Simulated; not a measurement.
## SnSe (model cell, started as wurtzite): phonons and vibrational spectra

How does SnSe (model cell, started as wurtzite) vibrate, and is this structure a minimum?

Method: DFT PBEsol, scalar-relativistic, plane waves, PAW.

This is a report of a sequence of runs, with most program output left out.

The structure was built from a prototype and need not be the compound's stable phase.

## (1) Set-up

The structure is hexagonal, space group P6_3mc (No. 186). The conventional cell has a = 4.728 Å, b = 4.728 Å, c = 7.721 Å, α = 90.00°, β = 90.00°, γ = 120.00°. Sn has 4 Se at 2.90 Å nearest. Se has 4 Sn at 2.90 Å nearest. Farther neighbours and most contacts between anions are not listed.

## (2) Bringing the structure to rest, k-mesh 6×6×4

Harmonic phonons are second derivatives at a point where the forces vanish, and they are wanted at zero stress, so atoms and cell are relaxed first.

File input.yaml:

```yaml
crystal:
  lattice:
    - [4.72784, 0.0, 0.0]
    - [-2.36392, 4.09443, 0.0]
    - [0.0, 0.0, 7.72057]
  atoms:
    - { symbol: Sn, position: [0.333333, 0.666667, 0.0] }
    - { symbol: Sn, position: [0.666667, 0.333333, 0.5] }
    - { symbol: Se, position: [0.333333, 0.666667, 0.375] }
    - { symbol: Se, position: [0.666667, 0.333333, 0.875] }
kpoints:
  mp_grid: { grid: [6, 6, 4] }
hamiltonian:
  xc: pbesol
scf:
  occupations: { method: gaussian, width: 0.02 }
output:
  forces: true
  stress: true
  eigenvalues: true
  write_density: true
  write_potential: true
  elf: true
  volumetric_format: npy
relax:
  adjacent_minimum: "off"
  f_tol: 0.005
  max_steps: 80
  cell: { stress_tol: 0.05 }
```

Started as:

```
dft run input.yaml --threads 4 --pin off --max-ram 7168MiB --backend cpu --events-out ev --progress --plain --runs-dir out
```

It took 71 s on 4 threads of Arm Neoverse N1, shared host; peak memory 0.48 GiB; 4.2 min of CPU time.

Relaxation path:

```csv
step,energy less that of the first step (eV),largest force component (eV/Å),pressure (GPa),volume (Å³)
1,0.0000,0.0421,-0.92,149.45
2,-0.0258,0.0087,0.33,143.93
3,-0.0625,0.0462,0.71,141.76
4,-0.1693,0.1665,0.51,140.25
5,-0.3083,0.2485,-0.30,139.69
6,-0.4057,0.2219,-0.29,135.70
7,-0.4373,0.0184,-0.31,132.09
8,-0.4396,0.0044,0.06,131.44
9,-0.4397,0.0000,0.00,131.62
10*,-0.4396,0.0001,-0.01,131.62
```

Relaxation steps marked * repeat the geometry before them on a plane-wave basis chosen anew for their cell, so energy and pressure can jump there.

The run keeps the 12 symmetry operations that it works with, so distortions that break them were not tested.

```csv
cell as run,before,after,change
a (Å),4.728,5.016,+6.1 %
b (Å),4.728,5.016,+6.1 %
c (Å),7.721,6.041,-21.8 %
volume (Å³/atom),37.36,32.91,-11.9 %
```

The atoms that moved most (Å, as changes of fractional coordinates times the final cell):

```csv
atom,dx,dy,dz,length
Se3,0.000,0.000,0.305,0.305
Sn1,0.000,0.000,-0.305,0.305
Sn2,0.000,0.000,-0.305,0.305
Se4,0.000,0.000,0.305,0.305
```

The relaxed structure:

```xyz
4
Lattice="5.0158 0.0000 0.0000 -2.5079 4.3438 0.0000 0.0000 0.0000 6.0410" Properties=species:S:1:pos:R:3 pbc="T T T"
Sn    0.0000    2.8959   -0.3048
Sn    2.5079    1.4479    2.7157
Se    0.0000    2.8959    2.5702
Se    2.5079    1.4479    5.5907
```

Numbers from this step:

```yaml
pressure: -0.009520 GPa
gap_on_the_k_mesh: 0.4395 eV
volume_per_atom: 32.91 Å³
direct_gap_on_mesh: 0.4395 eV
```

Valence density in the ac plane at fractional y = 0.333, with atoms of Sn and Se within 0.2 Å of it. It is the smooth field of the valence electrons, not physical close to the nuclei.

Ten steps, logarithmic in the rise over the least value, from '0' (0 e/Å³) to '9' (28 e/Å³), each cell a mean:
```
00000013798421
00000013798420
00000012454210
00000001222100
00000000111000
00000000111100
00000001343200
00000013676410
00000014787420
00000013676410
00000002343210
00000000111100
00000000000000
00000000111000
00000001222100
00000012465310
```
Columns run along a (5.0 Å), rows up along c (6.0 Å). Atoms in or near the plane, at fractional coordinates: Sn at (0.67, 0.45), Se at (0.67, 0.93).

Electrostatic potential energy in the ac plane at fractional y = 0.333, with atoms of Sn and Se within 0.2 Å of it. With pseudopotentials it is smooth inside the atoms' cores, unlike the true potential.

Ten even steps from '0' (-12 eV) to '9' (10 eV), each cell a mean:
```
98888860353058
98889860253058
99999983000279
99999997534799
99999998877899
99999987545789
99999973111268
99999850687148
99999841999327
99999850697148
99999973121268
99999987545789
99999999888999
99999999888999
99999997423689
98889982010179
```
Columns run along a (5.0 Å; values clipped at the 3rd and 97th percentile), rows up along c (6.0 Å). Atoms in or near the plane, at fractional coordinates: Sn at (0.67, 0.45), Se at (0.67, 0.93).

ELF in the ac plane at fractional y = 0.333, with atoms of Sn and Se within 0.2 Å of it. It is the smooth field of the valence electrons, not physical close to the nuclei.

Values, 16 rows by 14 columns, each cell a mean:
```
0.27 0.29 0.33 0.30 0.27 0.45 0.71 0.77 0.50 0.23 0.43 0.74 0.75 0.52
0.25 0.27 0.32 0.29 0.26 0.43 0.70 0.77 0.52 0.27 0.46 0.74 0.73 0.50
0.19 0.19 0.24 0.21 0.19 0.34 0.63 0.76 0.75 0.69 0.73 0.76 0.67 0.41
0.10 0.09 0.11 0.10 0.10 0.19 0.44 0.65 0.74 0.77 0.75 0.68 0.50 0.24
0.05 0.05 0.05 0.05 0.05 0.09 0.21 0.38 0.50 0.54 0.51 0.41 0.25 0.11
0.07 0.09 0.12 0.10 0.07 0.09 0.18 0.27 0.31 0.32 0.31 0.28 0.20 0.10
0.16 0.24 0.31 0.26 0.18 0.18 0.27 0.32 0.31 0.27 0.30 0.32 0.28 0.19
0.26 0.40 0.49 0.43 0.29 0.26 0.32 0.33 0.15 0.06 0.12 0.30 0.33 0.27
0.32 0.48 0.57 0.51 0.36 0.30 0.33 0.29 0.05 0.00 0.04 0.24 0.34 0.30
0.30 0.47 0.56 0.50 0.35 0.29 0.33 0.33 0.14 0.05 0.11 0.30 0.34 0.29
0.23 0.38 0.46 0.40 0.27 0.22 0.31 0.36 0.34 0.29 0.32 0.36 0.33 0.23
0.13 0.22 0.28 0.24 0.15 0.12 0.21 0.31 0.34 0.35 0.35 0.32 0.23 0.13
0.06 0.09 0.12 0.10 0.07 0.06 0.10 0.20 0.27 0.30 0.28 0.21 0.12 0.06
0.07 0.08 0.10 0.09 0.07 0.09 0.20 0.39 0.51 0.55 0.52 0.42 0.24 0.11
0.14 0.16 0.19 0.17 0.14 0.23 0.49 0.69 0.76 0.78 0.77 0.71 0.55 0.27
0.22 0.25 0.29 0.26 0.23 0.37 0.66 0.78 0.74 0.66 0.72 0.78 0.70 0.44
```
Columns run along a (5.0 Å), rows up along c (6.0 Å). Atoms in or near the plane, at fractional coordinates: Sn at (0.67, 0.45), Se at (0.67, 0.93).

In this step the volume went from 37.36 to 32.91 Å³/atom.

## (3) Bringing the structure to rest, k-mesh 9×9×6

The relaxation is repeated from its end, on the mesh and smearing that suit the cell and gap now reached.

input.yaml, the sections that differ from step 2:

```yaml
crystal:
  lattice:
    - [5.015816078, 0.0, 0.0]
    - [-2.507908039, 4.3438241443, 0.0]
    - [0.0, 0.0, 6.0410222931]
  atoms:
    - { symbol: Sn, position: [0.3333333333, 0.6666666667, -0.0504514951] }
    - { symbol: Sn, position: [0.6666666667, 0.3333333333, 0.4495485049] }
    - { symbol: Se, position: [0.3333333333, 0.6666666667, 0.4254514951] }
    - { symbol: Se, position: [0.6666666667, 0.3333333333, 0.9254514951] }
kpoints:
  mp_grid: { grid: [9, 9, 6] }
# hamiltonian, scf, output, relax: as in step 2
```

Run time: 84 s. Hardware: 4 threads; peak memory 0.55 GiB; 5.4 min of CPU time.

Relaxation path:

```csv
step,energy less that of the first step (eV),largest force component (eV/Å),pressure (GPa),volume (Å³)
1,0.0000,0.0107,-0.06,131.62
2,-0.0012,0.0215,0.03,131.31
3,-0.0015,0.0170,0.00,131.35
4,-0.0022,0.0049,0.06,130.88
5,-0.0022,0.0004,-0.05,131.10
6,-0.0023,0.0001,0.00,130.94
7*,-0.0022,0.0001,0.00,130.94
```

Relaxation steps marked * repeat the geometry before them on a plane-wave basis chosen anew for their cell, so energy and pressure can jump there.

The run keeps the 12 symmetry operations that it works with, so distortions that break them were not tested.

```csv
"conventional cell, symmetrised",before,after,change
a (Å),5.016,5.023,+0.1 %
b (Å),5.016,5.023,+0.1 %
c (Å),6.041,5.993,-0.8 %
volume (Å³/atom),32.91,32.73,-0.5 %
```

The atoms that moved most (Å, as changes of fractional coordinates times the final cell):

```csv
atom,dx,dy,dz,length
Se4,0.000,0.000,0.037,0.037
Sn2,0.000,0.000,-0.037,0.037
Sn1,0.000,0.000,-0.037,0.037
Se3,0.000,0.000,0.037,0.037
```

The relaxed structure:

```xyz
4
Lattice="5.0227 0.0000 0.0000 -2.5114 4.3498 0.0000 0.0000 0.0000 5.9931" Properties=species:S:1:pos:R:3 pbc="T T T"
Sn    0.0000    2.8999   -0.3397
Sn    2.5114    1.4499    2.6569
Se    0.0000    2.8999    2.5871
Se    2.5114    1.4499    5.5836
```

Numbers from this step:

```
pressure           : -0.001673 GPa
gap on the k-mesh  : 0.3328 eV
volume per atom    : 32.73 Å³
direct gap on mesh : 0.3328 eV
```

In this step the volume went from 32.91 to 32.73 Å³/atom.

## (4) Relaxing to small forces for the phonons

Phonons need a cell at rest on their own settings, so the relaxation is repeated with tight tolerances on forces and stress, using the mesh and the filling of the phonon run that follows.

File input.yaml:

```yaml
crystal:
  lattice:
    - [5.0227379364, 0.0, 0.0]
    - [-2.5113689682, 4.3498186495, 0.0]
    - [0.0, 0.0, 5.9930844307]
  atoms:
    - { symbol: Sn, position: [0.3333333333, 0.6666666667, -0.0566756714] }
    - { symbol: Sn, position: [0.6666666667, 0.3333333333, 0.4433243286] }
    - { symbol: Se, position: [0.3333333333, 0.6666666667, 0.4316756714] }
    - { symbol: Se, position: [0.6666666667, 0.3333333333, 0.9316756714] }
kpoints:
  mp_grid: { grid: [10, 10, 6] }
hamiltonian:
  xc: pbesol
scf:
  occupations: { method: fixed }
output:
  forces: true
  stress: true
  eigenvalues: true
relax:
  adjacent_minimum: "off"
  f_tol: 0.001
  max_steps: 60
  cell: { stress_tol: 0.01 }
```

The job ended after 29 s (4 threads; peak memory 0.55 GiB; 1.9 min of CPU time).

Little changed from the start: no atom moved by 0.005 Å and no cell edge by 0.1 %.

This step gave:

- pressure: -8.20e-4 GPa
- gap on the k-mesh: 0.4612 eV
- direct gap on mesh: 0.4612 eV

The largest force component left is 0.24 meV/Å and the pressure is -0.001 GPa, within the tolerances set. The cell now holds 32.73 Å³/atom.

## (5) Linear response at the zone centre

The zone centre comes first: it holds the modes that light can see, as far as symmetry allows. The response to a homogeneous field gives the Born charges and the dielectric tensor, and its change with displacement the Raman tensors.

input.yaml, as its differences from that of step 4:

```diff
@@ -17,9 +17,7 @@
 output:
-  forces: true
-  stress: true
   eigenvalues: true
-relax:
-  adjacent_minimum: "off"
-  f_tol: 0.001
-  max_steps: 60
-  cell: { stress_tol: 0.01 }
+phonons:
+  method: dfpt
+  dielectric: true
+  rigid_motions: translations
+  raman: true
```

It took 38 min on 4 threads; peak memory 4.1 GiB.

The run was cut off at the time limit after its SCF cycle had converged; no result of it is taken.

The program's message: “Warning: RAYON”

## (6) The dispersion

The mesh has a single point along some directions, so zone-edge points there are not solved. Linear response on a 2×2×1 q mesh gives force constants as far as a supercell of that size would.

input.yaml, the sections that differ from step 5:

```yaml
phonons:
  method: dfpt
  qmesh: [2, 2, 1]
  temperatures: { t_max: 1000, t_step: 50 }
  qpath:
    path:
      - [[0.0, 0.0, 0.0], [0.5, 0.0, 0.0], [0.33333333, 0.33333333, 0.0], [0.0, 0.0, 0.0], [0.0, 0.0, 0.5], [0.5, 0.0, 0.5], [0.33333333, 0.33333333, 0.5], [0.0, 0.0, 0.5]]
      - [[0.5, 0.0, 0.5], [0.5, 0.0, 0.0]]
      - [[0.33333333, 0.33333333, 0.5], [0.33333333, 0.33333333, 0.0]]
    npoints: 10
  dielectric: false
# crystal, kpoints, hamiltonian, scf, output: as in step 5
```

The job ended after 6.5 min (4 threads; peak memory 2.1 GiB; 25 min of CPU time).

This step gave:

```
sum-rule residual before enforcement                          : 1.27e-4 eV/Å²
point group                                                   : 6mm
highest optical mode at the zone centre (no LO-TO term)       : 121.7 cm⁻¹
lowest optical zone-centre mode                               : 30.14 cm⁻¹
lowest mode on the q mesh (acoustic modes at Γ apart)         : -21.99 cm⁻¹
highest frequency at a solved wavevector (no LO-TO term at Γ) : 131.2 cm⁻¹
```

Frequencies (cm⁻¹) solved at each irreducible wavevector; negative means imaginary. Frequencies by wavevector, by row:

```csv
q in reciprocal lattice units,star,mode 1,mode 2,mode 3,mode 4,mode 10,mode 11,mode 12
0 0 0,1,0,0,0,30.1,118.2,121.7,121.7
0 -0.5 0,3,-22,40.5,40.9,54.2,102.3,115.1,131.2
```

Symmetry leaves 2 wavevectors to solve. The lowest mode among them, the acoustic zeros apart, lies at q = (0, -0.5, 0) and is imaginary, 22.0i cm⁻¹, so the energy falls along it.

## (7) Isotope substitution, element Se, natural mass 78.971 amu

An isotope changes the mass and not the force constants, so no new electronic calculation is needed; the shifts show which modes move this element.

The same force constants with the mass of Se changed from 78.971 to 81.917 u (phonopy, no LO-TO term). Both lists are sorted by frequency; levels can cross, so a row need not hold one and the same mode. Modes under 3 cm⁻¹ are left out. Isotope shifts, by row:

```csv
q,rank,natural mass (cm⁻¹),changed mass (cm⁻¹)
0 0 0,4,30.14,29.81
0 0 0,5,45.04,44.67
0 0 0,6,45.04,44.67
0 0 0,7,61.97,61.97
0 0 0,8,86.37,84.81
0 0 0,9,118.2,117
0 0 0,10,118.2,117
0 0 0,11,121.7,120.4
0 0 0,12,121.7,120.4
0 -0.5 0,1,-21.99,-21.73
0 -0.5 0,2,40.47,40.25
0 -0.5 0,3,40.85,40.3
0 -0.5 0,4,54.23,54.19
0 -0.5 0,5,75.74,74.42
0 -0.5 0,6,77.72,76.64
0 -0.5 0,7,83.24,82.95
0 -0.5 0,8,86.12,85.59
0 -0.5 0,9,90.08,89.22
0 -0.5 0,10,102.3,100.9
0 -0.5 0,11,115.1,114.6
0 -0.5 0,12,131.2,130.1
```

A mode of this element alone would shift by -1.81 %. The highest zone-centre frequency without the field goes from 121.7 to 120.4 cm⁻¹ (-1.1 %). The product of the frequency ratios over all optical modes at Γ is 0.916; the product rule, (m/m′)^(3k/2) (M′/M)^(3/2) with k = 2 such atoms and M the mass of the cell, gives 0.916.

## (8) Another isotope, element Sn, natural mass 118.71 amu

The same for Sn, from 118.71 to 123.91 u.

A mode of this element alone would shift by -2.12 %. The highest zone-centre frequency without the field goes from 121.7 to 120.7 cm⁻¹ (-0.8 %). The product of the frequency ratios over all optical modes at Γ is 0.914; the product rule, (m/m′)^(3k/2) (M′/M)^(3/2) with k = 2 such atoms and M the mass of the cell, gives 0.914.

## (9) Summary of results

```
space group after relaxation (within 0.01 Å)            : P6_3mc
volume per atom                                         : 32.7 Å³
gap on the k-mesh                                       : 0.461 eV
highest optical mode at the zone centre (no LO-TO term) : 122 cm⁻¹
lowest optical zone-centre mode                         : 30.1 cm⁻¹
lowest mode on the q mesh (acoustic modes at Γ apart)   : -22.0 cm⁻¹
imaginary modes on the 2×2×1 q mesh                     : yes
```

**Reading.** Modes are clearly imaginary (beyond 10i cm⁻¹) at 1 of the 2 irreducible wavevectors, most at q = (0, -0.5, 0) (22.0i cm⁻¹), so this structure is not a minimum of the energy. Without the field, the optical modes at Γ span 30 to 122 cm⁻¹. The q mesh is too sparse to interpolate, so only the solved wavevectors are given. Where the field response was not run the interpolation lacks the dipole term, so the LO-TO splitting is missing from branches, density of states and sums. Spin-orbit coupling is left out, which can matter for the heavy elements here. The starting cell was built on a prototype and not taken from a measurement, so the phase need not exist. These are harmonic frequencies at zero temperature: anharmonic shifts, linewidths and thermal expansion are left out.

[Logs are printed without paths, hosts, clocks, repeated set-up lines and the standing remarks that a program may print on its own settings, such as how far it seeks lower states.]

[Hosts, paths, dates, database ids (printed as entryN), source tags and the programs' standing remarks are cut or masked in the printed files.]
